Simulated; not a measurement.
# Vibrations at H_i in MgS (F-43m)

Aim: the vibrational modes that H_i brings to MgS (F-43m) at charge +1. Model: a cell of 54 host atoms with 1 H put in, relaxed beforehand.

Method: plane-wave PAW DFT, r2SCAN; finite-displacement force constants among the atoms nearest to a defect, the others at rest.

## (1) Set-up

The cell holds 55 atoms: 27 Mg, 27 S and 1 H. Cell: a = 12.011 Å, b = 12.011 Å, c = 12.011 Å, α = 60.0°, β = 60.0°, γ = 60.0°. It derives from MgS (space group F-43m). Nearest the centre at fractional (0.250, 0.250, 0.917): H55 at 2.27 Å, Mg7 at 2.47 Å, Mg25 at 2.50 Å, Mg19 at 2.52 Å, Mg29 at 2.52 Å, S24 at 2.63 Å, S2 at 2.81 Å, S12 at 2.82 Å. The cell carries charge +1.

The cell's shortest repeat is 12.0 Å.

## (2) Vibrational modes, charge +1

Forces under small displacements give the force constants. A mode that lives on the defect needs only the atoms around it, at up to six displacements each.

The 5 atoms nearest to the defect's light atom are displaced in turn, the others stay at rest.

phon.qp1/input.yaml reads:

```yaml
crystal:
  lattice:
    - [0.0, 8.4929299, 8.4929299]
    - [8.4929299, 0.0, 8.4929299]
    - [8.4929299, 8.4929299, 0.0]
  atoms:
    - { symbol: Mg, position: [-0.00140452113, 0.00023895188, 0.0035209341] }
    - { symbol: S, position: [0.08252968234, 0.08617295369, 0.08467718153] }
    - { symbol: Mg, position: [0.00056240458, 0.00262278053, 0.33363301998] }
    - { symbol: S, position: [0.08136227869, 0.08558565293, 0.41946812149] }
    - { symbol: Mg, position: [0.00059584672, 0.00262365242, 0.66905978077] }
    - { symbol: S, position: [0.08258722326, 0.08612148941, 0.75250722112] }
    - { symbol: Mg, position: [-0.00135988179, 0.33720393423, 0.00357018638] }
    - { symbol: S, position: [0.08321752448, 0.4190612813, 0.08548523747] }
    - { symbol: Mg, position: [-0.00036578951, 0.33616135075, 0.33509473548] }
    - { symbol: S, position: [0.08320873802, 0.41902654671, 0.41826128239] }
    - { symbol: Mg, position: [-0.00138159224, 0.33713887087, 0.66660688122] }
    - { symbol: S, position: [0.08255420942, 0.41832147958, 0.75252728813] }
    - { symbol: Mg, position: [-0.00039085243, 0.66867467456, 0.00261059113] }
    - { symbol: S, position: [0.08318012846, 0.75188908489, 0.0854311107] }
    - { symbol: Mg, position: [-0.00040950476, 0.66864167723, 0.33504373488] }
    - { symbol: S, position: [0.08135945448, 0.75303399071, 0.41945443235] }
    - { symbol: Mg, position: [0.00050298199, 0.6672865274, 0.66904445184] }
    - { symbol: S, position: [0.08135944698, 0.75303550147, 0.75203500917] }
    - { symbol: Mg, position: [0.32953031252, -0.00579779675, 0.02163277105] }
    - { symbol: S, position: [0.41743922196, 0.08636279854, 0.08615644189] }
    - { symbol: Mg, position: [0.33166939008, 0.00219048687, 0.33598716038] }
    - { symbol: S, position: [0.41741652368, 0.08629722287, 0.41596518685] }
    - { symbol: Mg, position: [0.32959515814, -0.00582739254, 0.66056851392] }
    - { symbol: S, position: [0.38525415161, 0.09593854568, 0.76236144994] }
    - { symbol: Mg, position: [0.3321255097, 0.33669608025, 0.00311018915] }
    - { symbol: S, position: [0.416789218, 0.41880638332, 0.08521351203] }
    - { symbol: Mg, position: [0.33211085161, 0.33662219713, 0.33409401837] }
    - { symbol: S, position: [0.41743407616, 0.41973017453, 0.41600535352] }
    - { symbol: Mg, position: [0.32957821415, 0.35522190394, 0.66058535368] }
    - { symbol: S, position: [0.41747325131, 0.41972682373, 0.75277181517] }
    - { symbol: Mg, position: [0.3320813026, 0.66769001415, 0.00304824199] }
    - { symbol: S, position: [0.41740038551, 0.74962185709, 0.08613906305] }
    - { symbol: Mg, position: [0.3316708269, 0.66955100983, 0.33596810342] }
    - { symbol: S, position: [0.41512231527, 0.75259893565, 0.41906580152] }
    - { symbol: Mg, position: [0.33166879171, 0.66954948153, 0.6686600227] }
    - { symbol: S, position: [0.4174094294, 0.74957874724, 0.75272094802] }
    - { symbol: Mg, position: [0.66694813503, 0.00043530228, 0.00510252642] }
    - { symbol: S, position: [0.75005783928, 0.08612255239, 0.08494376785] }
    - { symbol: Mg, position: [0.66691865558, 0.0003885952, 0.33358490555] }
    - { symbol: S, position: [0.74865966997, 0.08743868999, 0.41607806867] }
    - { symbol: Mg, position: [0.71032105473, -0.01228785739, 0.65402161854] }
    - { symbol: S, position: [0.74869991468, 0.08745882333, 0.75383123937] }
    - { symbol: Mg, position: [0.66604060728, 0.33580244411, 0.00213122132] }
    - { symbol: S, position: [0.75008726673, 0.4186328946, 0.08494647041] }
    - { symbol: Mg, position: [0.6669502062, 0.33872578885, 0.33360636759] }
    - { symbol: S, position: [0.74987369441, 0.41942067988, 0.41838295178] }
    - { symbol: Mg, position: [0.66698417982, 0.33873241354, 0.66678455565] }
    - { symbol: S, position: [0.7500777253, 0.41861920332, 0.75244637326] }
    - { symbol: Mg, position: [0.66691149726, 0.66729856736, 0.00508740353] }
    - { symbol: S, position: [0.74984617714, 0.7520297938, 0.0858140211] }
    - { symbol: Mg, position: [0.66547168949, 0.66922506988, 0.33562326346] }
    - { symbol: S, position: [0.74982876729, 0.75198366106, 0.41831708933] }
    - { symbol: Mg, position: [0.66691013189, 0.6672686202, 0.66671688413] }
    - { symbol: S, position: [0.74859832188, 0.74977902868, 0.75380236289] }
    - { symbol: H, position: [0.2475284555, 0.14185624094, 0.8082393167] }
  host:
    repeats: [3, 3, 3]
    atoms:
      - { symbol: Mg, position: [0.0, 0.0, 0.0] }
      - { symbol: S, position: [0.25, 0.25, 0.25] }
total_charge: 1
basis:
  ecutwfc: 500
  xc_grid: 2
hamiltonian:
  xc: r2scan
kpoints:
  mp_grid: { grid: [1, 1, 1] }
scf:
  occupations: { method: fermi_dirac, width: 0.01 }
  max_iter: 60
output: {}
checkpoint:
  read: "../qp1.relax_smeared.run"
  write: "../phon.qp1.run"
  compress: false
  write_wavefunctions: false
  write_every: 100000
phonons:
  supercell: [1, 1, 1]
  displaced_sites: [18, 22, 23, 28, 54]
```

Started as:

```
$ dft run input.yaml --threads 4 --pin off --max-ram 7536MiB --backend cpu --events-out ev --progress --plain --runs-dir out
```

Numbers of over 12 decimals in the logs are rounded to 6 here.

Log:

```text
[... repeated set-up lines and file paths are left out, and long positions are rounded to six places ...]
Warning: basis.xc_grid 2: finite-displacement phonons take 5 at the least, and a number is run as typed, so the frequencies can be off [figures from the program's tests cut]
Engine: dft, x86_64-unknown-linux-gnu
Pseudopotentials: kind: paw
Pseudopotential: Mg, paw, valence charge 10, recommended cutoff 500 eV (meta_gga), Mg.paw
Pseudopotential: S, paw, valence charge 6, recommended cutoff 500 eV (meta_gga), S.paw
Pseudopotential: H, paw, valence charge 1, recommended cutoff 500 eV (meta_gga), H.paw
Functional definition: r2SCAN
  parameter k0 = 0.174
  parameter k1 = 0.065
  parameter a1 = 4.9479
  exchange = r2scan_x(k0 = k0, k1 = k1, a1 = a1)
  correlation = r2scan_c
Crystal: 55 atoms, lattice volume = 1225.188 Å³
Basis set: ecut = 500 eV, 30923 PW (Γ), exchange–correlation on 180×180×180 points (8 copies of the dense FFT grid, shifted against one another)
Bands: 271, of which v1, the nominal top of the filled ones, is band 216 counted from 1 (215 counted from 0)
Symmetry: 1 space group operations
k-points: 1
Non-local potential: Mg, projectors of the file, l = 0: 3, l = 1: 2, l = 2: 1
Non-local potential: S, projectors of the file, l = 0: 2, l = 1: 2, l = 2: 2
Non-local potential: H, projectors of the file, l = 0: 2, l = 1: 1
PAW form: soft (Blöchl's): semilocal exchange-correlation on the pseudo side does not see the compensation charge
PAW frozen core: Mg, regenerated for the run's functional (the file was generated under x = pbe(κ = 0.804, μ = 0.219515), c = pbe(β = 0.066725))
PAW frozen core: S, regenerated for the run's functional (the file was generated under x = pbe(κ = 0.804, μ = 0.219515), c = pbe(β = 0.066725))
PAW one-centre angular grid: Mg, 302 points (default); XC on 224 Gauss nodes
PAW one-centre angular grid: S, 302 points (default); XC on 160 Gauss nodes
PAW one-centre angular grid: H, 302 points (default); XC on 160 Gauss nodes
Initial density: read from a saved state, or passed on in memory by an earlier SCF of this step, an earlier step, the calling program or the single point that the run made first
Initial wavefunctions: those read from a saved state, or passed on in memory by an earlier step or the calling program
Functional: x = r2scan, c = r2scan; τ floored in thin density (d = 2e-4 eV/Å³)
iter 1 solved again at ethr=2.67e-12 eV; its pass at ethr=3.10e-3 eV (dr2=1.15e-8 eV) is discarded
SCF iter   1: F=—  HF=-76576.290967 eV  |F-HF|=—  |Δ(HF+E_count)|=         —  Δρ=8.46e-7  dr2=1.14e-8  dr2_τ=2.11e-10  ethr=2.67e-12  ⟨swp⟩=1.0  Hψ=753  notcnv=0
preconditioner: auto → Resta (q_TF=auto, 2.293 Å⁻¹)  ε∞=3.2  [insulator: Δε(μ)=3.983 eV  Ē_g=10.526 eV  σ=0.010 eV  W_gap=1.00  n_scr=258 (ndim 8)  ℏωp=15.6 eV  f_vac=0.030  D(μ)=0.00/eV (n_scr^D=0)  ε∞_Penn≈3.2]
SCF iter   2: F=—  HF=-76576.290967 eV  |F-HF|=—  |Δ(HF+E_count)|=   4.03e-9  Δρ=5.47e-7  dr2=5.23e-9  dr2_τ=1.16e-10  ethr=2.65e-12  ⟨swp⟩=2.0  Hψ=337  notcnv=0
SCF iter   3: F=—  HF=-76576.290967 eV  |F-HF|=—  |Δ(HF+E_count)|=   2.71e-9  Δρ=1.17e-7  dr2=1.06e-10  dr2_τ=1.77e-10  ethr=1.21e-12  ⟨swp⟩=2.0  Hψ=460  notcnv=0
SCF iter   4: F=-76576.290967 eV  HF=-76576.290967 eV  |F-HF|=4.37e-11  |Δ(HF+E_count)|=   1.22e-9  Δρ=4.74e-8  dr2=1.66e-11  dr2_τ=8.34e-12  ethr=1.00e-12  ⟨swp⟩=4.0  Hψ=799  notcnv=0
SCF 1 converged in 4 iterations: F = -76576.290967 eV  dr2 = 1.66e-11
[...]
SCF 2 converged in 2 iterations: F = -76576.290967 eV  dr2 = 5.39e-12
[...]
SCF 3 converged in 7 iterations: F = -76576.290952 eV  dr2 = 4.17e-13
[...]
SCF 4 converged in 3 iterations: F = -76576.290930 eV  dr2 = 2.17e-12
[...]
SCF 5 converged in 7 iterations: F = -76576.290931 eV  dr2 = 4.49e-13
[...]
SCF 6 converged in 3 iterations: F = -76576.290951 eV  dr2 = 2.12e-12
[...]
SCF 7 converged in 7 iterations: F = -76576.290932 eV  dr2 = 4.49e-13
[...]
SCF 8 converged in 3 iterations: F = -76576.290950 eV  dr2 = 2.01e-12
[...]
SCF 9 converged in 7 iterations: F = -76576.290947 eV  dr2 = 6.93e-13
[...]
SCF 10 converged in 4 iterations: F = -76576.290943 eV  dr2 = 1.57e-12
[...]
SCF 11 converged in 7 iterations: F = -76576.290943 eV  dr2 = 7.73e-13
[...]
SCF 12 converged in 4 iterations: F = -76576.290943 eV  dr2 = 1.68e-12
[...]
SCF 13 converged in 7 iterations: F = -76576.290944 eV  dr2 = 7.19e-13
[...]
SCF 14 converged in 4 iterations: F = -76576.290946 eV  dr2 = 1.59e-12
[...]
SCF 28 converged in 3 iterations: F = -76576.290930 eV  dr2 = 3.40e-12
[...]
SCF 29 converged in 7 iterations: F = -76576.290932 eV  dr2 = 1.37e-12
[...]
SCF 30 converged in 3 iterations: F = -76576.290930 eV  dr2 = 3.45e-12
[...]
SCF 31 converged in 7 iterations: F = -76576.290934 eV  dr2 = 1.22e-12
[...]
SCF 32 converged in 3 iterations: F = -76576.290928 eV  dr2 = 3.22e-12
SCF converged after 2 iterations
Free energy (F): -76576.290967 eV
Harris-Foulkes:  -76576.290967 eV  (|F-HF|=0.00e0)
Internal energy: -76576.290967 eV  (E = F + TS)
E sigma→0 (E₀):  -76576.290967 eV
Fermi energy:    4.918904 eV
--- Per-component energies (eV) ---
  E_band       = -10454.317121
  E_kinetic    = 4971.799769
  E_local      = -50981.269551  (includes V_loc(G=0)·N_el)
  E_nonlocal   = 3339.721589
  E_hartree    = 18497.470204
  E_xc         = -3243.918258
  E_vxc        = -3662.029188  (∫ρ·V_xc dr)
  E_paw        = -24458.474900  (= ΣΔE_a)
  E_vpaw       = -1309.988477  (= ΣTr[D̂ρ^β])
  E_aug_tail   = -0.000414  (compensation charges beyond the density's cutoff)
  E_vtau       = 192.509074  (kinetic-family band-sum trace: ∫τ·v_τ [+ j·A + Jᵃ·Aᵃ] dr)
  E_ewald      = -24697.948083
  E_core_change = -3.671322  (= ΣΔE_core)
  E_smearing   = -0.000000  (= −TS)
  E_closure    = -0.000000  (closes the sum)
  E_deformation_potential = 10.499257  (in the stress; not in F)
  Σ components = -76576.290967   (vs F -76576.290967, Δ=0.00e0)
--- Forces (eV/Å), atoms counted from 1 ---
  atom   1  Mg     0.00116381    -0.00031480    -0.00037386
  atom   2  S     -0.00005425    -0.00059257     0.00038536
  [... 4 atoms left out ...]
  atom   7  Mg     0.00001413    -0.00073718    -0.00065492
  [... 4 atoms left out ...]
  atom  12  S      0.00001732     0.00090257    -0.00141280
  [... 6 atoms left out ...]
  atom  19  Mg     0.00069753     0.00000726    -0.00045725
  atom  20  S      0.00101255     0.00007660    -0.00171483
  [... 3 atoms left out ...]
  atom  24  S      0.00030984     0.00038513     0.00113832
  atom  25  Mg    -0.00024302    -0.00040668    -0.00099596
  [... 3 atoms left out ...]
  atom  29  Mg     0.00147760    -0.00135383    -0.00085266
  atom  30  S      0.00139524    -0.00090060    -0.00033551
  [... 24 atoms left out ...]
  atom  55  H      0.00450340    -0.00405088    -0.00373792
  max |Σ_I F_I| component: 4.19e-2 eV/Å
--- Band table (eV) ---
  k-point 0: bands = ["-74.2959", "-73.8746", "-73.8743", "-73.8743", [... 263 left out ...] "11.3621", "11.3922", "11.3923", "11.4003"]
--- Phonons: 30 displaced members + reference (amplitude 0.0025 Å, Σ member SCF iterations 159) ---
  symmetry images taken by strict's conditions (phonons.symmetry_images: auto; settled by no image being taken that strict refuses)
  force constants formed among 5 of 55 sites (Mg 18, Mg 22, S 23, Mg 28, H 54); the other 50 at rest. The modes move the named sites alone.
  the frequencies, the zero-point energy and the sums are of the block with the acoustic sum rule laid on its rows. Row sums over every site: 5.7e-2 eV/Å² at the most
  transpose residual: 7.4e-5 eV/Å²
  largest component of a force at the reference: 4.5e-3 eV/Å on a named site, 2.4e-3 eV/Å on a site at rest
  frequencies among the named sites at Γ of the cell (cm⁻¹): 135.34 140.08 140.14 244.76 244.95 263.09 263.20 265.50 302.94 311.48 316.19 316.42 386.21 386.37 2589.64
  unstable modes among the named sites: 0
  frequencies as built, with no sum rule (cm⁻¹): 134.32 139.39 139.43 244.90 245.34 264.13 264.27 265.49 302.47 311.85 315.73 316.03 387.34 387.64 2589.88
  zero-point energy: 0.390940 eV/cell   skipped modes (ω ≤ 0): 0
  not written: the harmonic force-constant file, the file of eigenvectors (these modes' are written with the force constants), the density of states and the dispersion, which are of every site
```

Wall time 3.4 min (4 threads of Intel Xeon Platinum 8488C (Sapphire Rapids), shared host); peak memory 2.1 GiB; 13 min of CPU time.

Frequencies (cm⁻¹): 135, 140, 140, 245, 245, 263, 263, 266, 303, 311, 316, 316, 386, 386, 2590.

The highest modes, neighbours within 0.3 cm⁻¹ together, with the atoms that hold the largest share of the mass-weighted motion:

```tsv
mode (cm⁻¹)	modes	mostly on	share
2590	1	H55	0.97
386	2	H55	0.67
316	2	3 Mg atoms	0.98
311	1	3 Mg atoms	1.00
303	1	3 Mg atoms	1.00
266	1	3 Mg atoms	0.99
263	2	3 Mg atoms	0.75
245	2	3 Mg atoms	0.52
```

Displacements in the mode at 2590 cm⁻¹, the longest set to 1:

```tsv
atom	x	y	z
H55	0.58	-0.58	-0.58
S24	-0.02	0.02	0.02
```

The same force constants with one atom's mass changed (harmonic; one of equivalent atoms and modes; a selection: the three modes with most weight on each atom were tried, and rows pass where the shift fits the atom's share). 0.113 u is the muon, whose zero-point motion makes the harmonic value poor.

```tsv
atom	mass (u)	new mass (u)	mode (cm⁻¹)	with the new mass (cm⁻¹)	old over new
H55	1.008	0.113	2590	7621	0.340
H55	1.008	2.014	2590	1859	1.393
H55	1.008	2.014	386	329	1.173
H55	1.008	3.016	2590	1540	1.681
Mg23	24.305	25.983	316	312	1.015
S24	32.060	33.968	140	138	1.017
S24	32.060	33.968	135	132	1.028
```

## (3) Outcome

```yaml
atoms_displaced: 5
highest_modes: 2590, 386 (2 modes), 316 (2 modes), 311 cm⁻¹
highest_mode_lies_on: H55, share 0.97
```

The highest mode among the displaced atoms lies at 2590 cm⁻¹, with a share of 0.97 on H55. More than 3 % above the host's highest zone-centre mode (420 cm⁻¹, from a linear-response run of the host's unit cell, which may be at another functional or a lower cutoff, so it is good to some per cent) lie 2590 cm⁻¹ (H55). A mode above the host's spectrum can't spread into the crystal, and holding atoms can only lower the highest mode, so that one is local unless the host has higher modes off the zone centre. In the relaxed cell the nearest neighbours of H55 are S24 at 1.35 Å, Mg23 at 2.63 Å and Mg19 at 2.63 Å. Deuterium moves the 2590 cm⁻¹ mode to 1859 cm⁻¹, a ratio of 1.393 against √2 = 1.414 for a hydrogen on a fixed wall. These values are harmonic: anharmonicity lowers a free stretch of hydrogen by some per cent, and for hydrogen in a short hydrogen bond or a bridge it is much larger. Limits: harmonic modes at zero temperature, the far atoms held, one cell of 55 atoms sampled at the zone centre, and r2SCAN's own bond lengths, which move frequencies by a few per cent. The run warns that the grid of the exchange–correlation energy is coarse for finite displacements.

[Logs are printed without paths, hosts, clocks, repeated set-up lines and the standing remarks that a program may print on its own settings, such as how far it seeks lower states.]

[Hosts, paths, dates, database ids (printed as entryN), source tags and the programs' standing remarks are cut or masked in the printed files.]

[For some hosts the program warned that the k-mesh of the response run may be too coarse for force constants and the static dielectric constant; such warnings are not shown here.]
